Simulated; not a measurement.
# AlAs (model cell, started as CsCl type): a soft mode frozen in, part 3 of 3

Aim: this structure of AlAs (model cell, started as CsCl type) is to be tested for unstable modes, and one is followed downhill.

DFT PBE, scalar-relativistic, plane waves, PAW; PAW set soft_1.

So far. Step 5 (Energy along the mode, all amplitudes (two of the runs …): The lowest of the steps tried is the last one, at 0.6 Å, 175 meV/atom below the parent; the bottom of the well need not coincide with a step. Step 7 (The new phase in its own primitive cell): The largest force component left is 0.37 meV/Å and the pressure is 0.003 GPa, within the tolerances set. The cell now holds 27.23 Å³/atom. The relaxed cell has a = 4.033, c = 6.696 Å (conventional setting).

The structure was built from a prototype and need not be the compound's stable phase.

## Step 8: Modes of the new phase, k-mesh 6×6×4, occupations fixed

A relaxed structure may still be a saddle point, so its zone-centre modes are computed. The response to a homogeneous field gives the Born charges and the dielectric tensor, and its change with displacement the Raman tensors.

The input, input.yaml:

```yaml
crystal:
  lattice:
    - [4.0331227105, 0.0, 0.0]
    - [0.0, 4.0331227105, 0.0]
    - [0.0, 0.0, 6.6959188819]
  atoms:
    - { symbol: Al, position: [0.5, 0.5, 0.0] }
    - { symbol: Al, position: [0.0, 0.0, 0.0] }
    - { symbol: As, position: [0.0, 0.5, 0.2317060241] }
    - { symbol: As, position: [0.5, 0.0, 0.7682939759] }
kpoints:
  mp_grid: { grid: [6, 6, 4] }
hamiltonian:
  xc: pbe
  pseudopotentials: { kind: paw, paw: { folder: soft_1 } }
scf:
  occupations: { method: fixed }
output:
  eigenvalues: true
phonons:
  method: dfpt
  dielectric: true
  rigid_motions: translations
  raman: true
```

Run with:

```
dft run input.yaml --threads 4 --pin off --max-ram 10240MiB --backend cpu --events-out ev --progress --plain --runs-dir out
```

Numbers of over 12 decimals in the logs are rounded to 6 here.

The log of the run:

```text
[...]
Crystal: 4 atoms, lattice volume = 108.916 Å³
Basis set: ecut = 420 eV, 2135 PW (Γ), exchange–correlation on 60×60×90 points (8 copies of the dense FFT grid, shifted against one another)
Bands: 22, of which v1, the nominal top of the filled ones, is band 18 counted from 1 (17 counted from 0)
Symmetry: 16 space group operations
k-points: 56 of 144 (irreducible under 2 space group operations, time reversal used)
[...]
SCF iter   1: F=—  HF=-10788.881435 eV  |F-HF|=—  |Δ(HF+E_count)|=         —  Δρ=2.98e-2  dr2=1.98e0  ethr=3.10e-3  ⟨swp⟩=4.9  Hψ=5046  notcnv=0  defer=105
[...]
SCF iter  11: F=-10788.371037 eV  HF=-10788.371037 eV  |F-HF|=1.82e-11  |Δ(HF+E_count)|=  3.93e-10  Δρ=5.17e-8  dr2=2.56e-12  ethr=1.00e-12  ⟨swp⟩=9.4  Hψ=6872  notcnv=0
SCF 1 converged in 11 iterations: F = -10788.371037 eV  dr2 = 2.56e-12
[...]
DFPT response loops at Γ: preconditioner auto → none (the input reference at scf.mixing.eps_inf says where Resta's filter doesn't serve); β = 0.50; Broyden in place of MSR1
── the response to a field inside a basis, on 12×12×8 k-points: an SCF that follows is theirs, and a resumed run solves both again ──
Bands: 19, of which v1, the nominal top of the filled ones, is band 18 counted from 1 (17 counted from 0)
k-points: 84
[...]
Eigensolver: Dense (84 Hₖ)
SCF iter   1: F=—  HF=-10788.375725 eV  |F-HF|=—  |Δ(HF+E_count)|=         —  Δρ=1.72e-4  dr2=4.65e-5  ethr=1.00e-1
[...]
SCF iter   7: F=-10788.375716 eV  HF=-10788.375716 eV  |F-HF|=1.02e-10  |Δ(HF+E_count)|=   2.05e-9  Δρ=2.50e-7  dr2=6.40e-11  ethr=3.07e-12
SCF 1 converged in 7 iterations: F = -10788.375716 eV  dr2 = 6.40e-11
[...]
WARN: field response: ε∞ stands inside a basis, on 12×12×8 points; the force constants stand on the 6×6×4 k-mesh, whose period is 9.86 times the interband length at k = (0.0000, 0.0000, 0.0000), direct gap 0.709 eV, under 14: take them and everything formed from them as unconverged, and compare with a denser kpoints.mp_grid
SCF converged after 11 iterations
Free energy (F): -10788.371037 eV
[...]
Internal energy: -10788.371037 eV  (E = F + TS)
E sigma→0 (E₀):  -10788.371037 eV
Fermi energy:    4.147001 eV
[...]
--- Band table (eV; the first three rows and the last of 56) ---
  k-point 0: bands = [... 14 lower, 1.7138, 3.7760, 4.1470, 4.1470, 4.8562, 5.6944, 6.7087, 8.1975]
  k-point 1: bands = [... 14 lower, 1.7325, 3.2662, 4.0842, 4.0842, 4.8720, 5.6727, 7.4300, 8.1174]
  k-point 2: bands = [... 14 lower, 1.7518, 2.7812, 4.0223, 4.0223, 4.8882, 5.7197, 8.0403, 8.0565]
  k-point 55: bands = [... 14 lower, 1.6408, 1.6408, 1.6491, 1.6491, 7.0184, 7.0184, 8.1591, 8.1591]
--- Phonons (Γ-DFPT): 4 representative perturbations + reference, on 56 of 144 k-points (Σ response iterations 13) ---
  k mesh reduced under 2 symmetry operations, with k and −k counted as one. Each operation leaves every solved perturbation unchanged. A smaller set is not considered because the run solves the response to a homogeneous field
  ASR residual: 4.087e-5 → 0.000e0 eV/Å²; symmetrization residual: 2.136e-6 eV/Å²
  ASR residual per site (eV/Å²): 5.60e-6 5.60e-6 4.09e-5 4.09e-5
  Γ frequencies (cm⁻¹): 0.00 0.00 0.00 111.09 111.09 183.04 235.94 246.10 246.10 342.75 342.75 385.26
  ε∞ (high-frequency dielectric tensor):
        9.028822     0.000000     0.000000
        0.000000     9.028822     0.000000
        0.000000     0.000000     4.284185
  ε⁰ (static dielectric tensor: ions relaxed, cell fixed):
       14.090150    -0.000000     0.000000
       -0.000000    14.090150    -0.000000
        0.000000    -0.000000     4.287896
  ε⁰ − ε∞ (ionic part):
        5.061328    -0.000000     0.000000
       -0.000000     5.061328    -0.000000
        0.000000    -0.000000     0.003711
  softest optical mode at Γ: 111.09 cm⁻¹; the repairs (sum rule, projections) moved no ω² at Γ by more than (0.64 cm⁻¹)²
  Born effective charges Z* (e; rows j = field, columns β = displacement):
    site 0:
         2.59418   -0.00000    0.00000
        -0.00000    2.59418    0.00000
         0.00000   -0.00000    0.10997
    site 1:
         2.59418   -0.00000   -0.00000
        -0.00000    2.59418    0.00000
         0.00000    0.00000    0.10997
    site 2:
        -2.59418    0.00000    0.00000
         0.00000   -2.59418   -0.00000
        -0.00000    0.00000   -0.10997
    site 3:
        -2.59418    0.00000   -0.00000
         0.00000   -2.59418    0.00000
         0.00000    0.00000   -0.10997
  Z* charge neutrality: 1.398e-3 e pre-enforcement
  solved inside a basis spanned on kpoints, on 12×12×8 k-points transformed towards the longest dipole: ε∞ is read to err by 2.8e-2, Z* by 1.6e-2 e (field_mesh: kpoints solves on kpoints); Z* is corrected for what the basis lacks
  Raman tensors (in the event stream and the table raman_tensors.tsv): an entry may err by 5.3e0 Å², one of the second-order susceptibility by 1.6e-18 pm/V (basis, points and sum rule); their sum over the sites missed zero by 5.329e-15 Å² ahead of its enforcement
  optical modes at Γ without the LO–TO term, one row a degenerate level:
      ω (cm⁻¹)  modes    IR ((D/Å)²/amu)  static Raman (Å⁴/amu)  depolarisation
        111.09      2             0.0000                38.3493           0.750
        183.04      1             0.0000               398.8864           0.017
        235.94      1             0.0000                41.9348           0.750
        246.10      2            31.3066                 0.0000               —
        342.75      2             0.0000                 0.0668           0.750
        385.26      1             0.0281                 0.0000               —
  optical modes at Γ + LO–TO along q̂ = [1.0000, 0.0000, 0.0000]:
      ω (cm⁻¹)  modes    IR ((D/Å)²/amu)  static Raman (Å⁴/amu)  depolarisation
        111.09      2             0.0000                38.3493           0.750
        183.04      1             0.0000               398.8864           0.017
        235.94      1             0.0000                41.9348           0.750
        246.10      1            15.6533                 0.0000               —
        307.43      1            15.6533                 0.0000               —
        342.75      2             0.0000                 0.0668           0.750
        385.26      1             0.0281                 0.0000               —
  optical modes at Γ + LO–TO along q̂ = [0.0000, 1.0000, 0.0000]:
      ω (cm⁻¹)  modes    IR ((D/Å)²/amu)  static Raman (Å⁴/amu)  depolarisation
        111.09      2             0.0000                38.3493           0.750
        183.04      1             0.0000               398.8864           0.017
        235.94      1             0.0000                41.9348           0.750
        246.10      1            15.6533                 0.0000               —
        307.43      1            15.6533                 0.0000               —
        342.75      2             0.0000                 0.0668           0.750
        385.26      1             0.0281                 0.0000               —
  optical modes at Γ + LO–TO along q̂ = [0.0000, 0.0000, 1.0000]:
      ω (cm⁻¹)  modes    IR ((D/Å)²/amu)  static Raman (Å⁴/amu)  depolarisation
        111.09      2             0.0000                38.3493           0.750
        183.04      1             0.0000               398.8864           0.017
        235.94      1             0.0000                41.9348           0.750
        246.10      2            31.3066                 0.0000               —
        342.75      2             0.0000                 0.0668           0.750
        385.42      1             0.0281                 0.0000               —
```

The job ended after 2.9 min (4 threads of Intel Xeon Platinum 8488C (Sapphire Rapids), shared host; peak memory 1.8 GiB).

Numbers from this step:

```yaml
sum_rule_residual_before_enforcement: 4.09e-5 eV/Å²
miss_of_the_charge_sum_rule: 0.001398 e
estimated_error_of_the_dielectric_tensor: 0.02841
estimated_error_of_the_born_charges: 0.01595 e
point_group: 4/mmm
highest_optical_mode_at_the_zone_centre_no_lo_to_term: 385.3 cm⁻¹
lowest_optical_zone_centre_mode: 111.1 cm⁻¹
mean_high_frequency_dielectric_constant: 7.447
largest_born_charge_third_of_the_trace: 1.766 e
mean_static_dielectric_constant: 10.82
top_of_the_zone_centre_spectrum_with_the_field: 385.4 cm⁻¹
```

Patterns of degenerate modes are one choice out of their space. Modes at Γ, with each element's share of the kinetic energy:

```tsv
mode	frequency (cm⁻¹)	symmetry	Al %	As %
1	0.0	acoustic	26	74
2	0.0	acoustic	26	74
3	0.0	acoustic	26	74
4	111.1	Eg	4	96
5	111.1	Eg	4	96
6	183.0	A1g	0	100
7	235.9	B1g	100	0
8	246.1	Eu	74	26
9	246.1	Eu	74	26
10	342.8	Eg	96	4
11	342.8	Eg	96	4
12	385.3	A2u	74	26
```

Displacements in mode 4 (111.1 cm⁻¹), the largest set to 1:
```
Al1  0.03 -0.34  0.00
Al2 -0.03  0.34  0.00
As3  0.09  1.00  0.00
As4 -0.09 -1.00  0.00
```

Displacements in mode 8 (246.1 cm⁻¹), the largest set to 1:
```
Al1  0.00  1.00  0.00
Al2  0.00  1.00  0.00
As3  0.00 -0.36  0.00
As4  0.00 -0.36  0.00
```

Optical modes at the zone centre, without and with the macroscopic field of the longitudinal modes; each column is sorted by frequency, so a row need not hold one and the same mode. Modes with and without the field, by row:

```tsv
rank among optical modes	no field (cm⁻¹)	q along (1, 0, 0) (cm⁻¹)	q along (0, 0, 1) (cm⁻¹)
1	111.1	111.1	111.1
2	111.1	111.1	111.1
3	183	183	183
4	235.9	235.9	235.9
5	246.1	246.1	246.1
6	246.1	307.4	246.1
7	342.8	342.8	342.8
8	342.8	342.8	342.8
9	385.3	385.3	385.4
```

Born charge (rows field, columns displacement) (e), principal values of the symmetric part by kind of site:

```tsv
atom	atoms with these values	low	middle	high	mean
Al1	2	0.11	2.59	2.59	1.77
As3	2	-2.59	-2.59	-0.11	-1.77
```

In full for As3:

```
-2.59  0.00  0.00
 0.00 -2.59  0.00
 0.00  0.00 -0.11
```

High-frequency dielectric tensor:

```
9.03 0.00 0.00
0.00 9.03 0.00
0.00 0.00 4.28
```

Static dielectric tensor (ions relaxed, fixed cell):

```
14.09  0.00  0.00
 0.00 14.09  0.00
 0.00  0.00  4.29
```

Transverse modes. Lines of the infrared spectrum (strongest = 100):

```tsv
position (cm⁻¹)	label	relative intensity
111	Eg	0.0
183	A1g	0.0
236	B1g	0.0
246	Eu	100
343	Eg	0.0
385	A2u	0.1
```

Activity x (w_L - w)^4 (n + 1)/w, 532 nm, 300 K; the tensors are static ones, while 532 nm light lies above the computed direct gap, where resonance would change the heights; modes without the macroscopic field alone. Lines of the Raman spectrum (strongest = 100):

```tsv
position (cm⁻¹)	label	relative intensity
111	Eg	23
183	A1g	100
236	B1g	7.0
246	Eu	0.0
343	Eg	0.0
385	A2u	0.0
```

Before it was imposed, the acoustic sum rule was missed by 4.1e-5 eV/Å² and the charge sum rule by 0.0014 e. Small misses are needed for a sound result but don't prove that mesh and cutoff are converged. The lowest optical mode is real, 111 cm⁻¹.

The log warns of the k mesh: “the force constants stand on the 6×6×4 k-mesh, whose period is 9.86 times the interband length at k = (0.0000, 0.0000, 0.0000), direct gap 0.709 eV, under 14: take them and everything formed from them as unconverged”.

## Step 9: Results

| Property | Result |
| --- | --- |
| unstable mode of the parent | q = (0, -0.5, -0.5), 159i cm⁻¹ |
| depth at the lowest point sampled | 175 meV/atom |
| largest atomic shift at that point | 0.6 Å |
| space group reached (within 0.01 Å) | P4/nmm |
| energy gained over the parent (first relaxation, on the mesh of the frozen mode) | 408 meV/atom |
| volume per atom, phase reached | 27.2 Å³ |
| gap on the k-mesh, phase reached | 0.709 eV |
| lowest optical zone-centre mode, phase reached | 111 cm⁻¹ |
| highest optical mode at the zone centre (no LO-TO term), phase reached | 385 cm⁻¹ |

Along this mode the structure falls into P4/nmm, 408 meV/atom below the parent. At the parent's cell the well is 174.9 meV/atom deep on the steps tried, with its lowest point at a shift of 0.6 Å. That is the last step tried, so the steps alone don't bracket the bottom of the well. Relaxing atoms and cell changes the gain by +233.06 meV/atom against the lowest step (energies at zero smearing). The new phase has no imaginary mode at the zone centre of its cell; other wavevectors were not checked. Of the 2 patterns followed to their end from this parent, this one reaches the lowest energy. Each path keeps the symmetry of its pattern, so a lower phase may lie along a pattern not tried. With the field response the log warns that the k mesh is coarse for the force constants too, so the frequencies may not be converged. With no gap, or one that is small against the smearing, the frequencies hang on the k mesh and the smearing, most of all near Kohn anomalies. The volume moved by more than a tenth on the k mesh of the start, so the energy gain is rough. The starting cell was built on a prototype and not taken from a measurement, so the phase need not exist.

[Logs are printed without paths, hosts, clocks, repeated set-up lines and the standing remarks that a program may print on its own settings, such as how far it seeks lower states.]

[Hosts, paths, dates, database ids (printed as entryN), source tags and the programs' standing remarks are cut or masked in the printed files.]
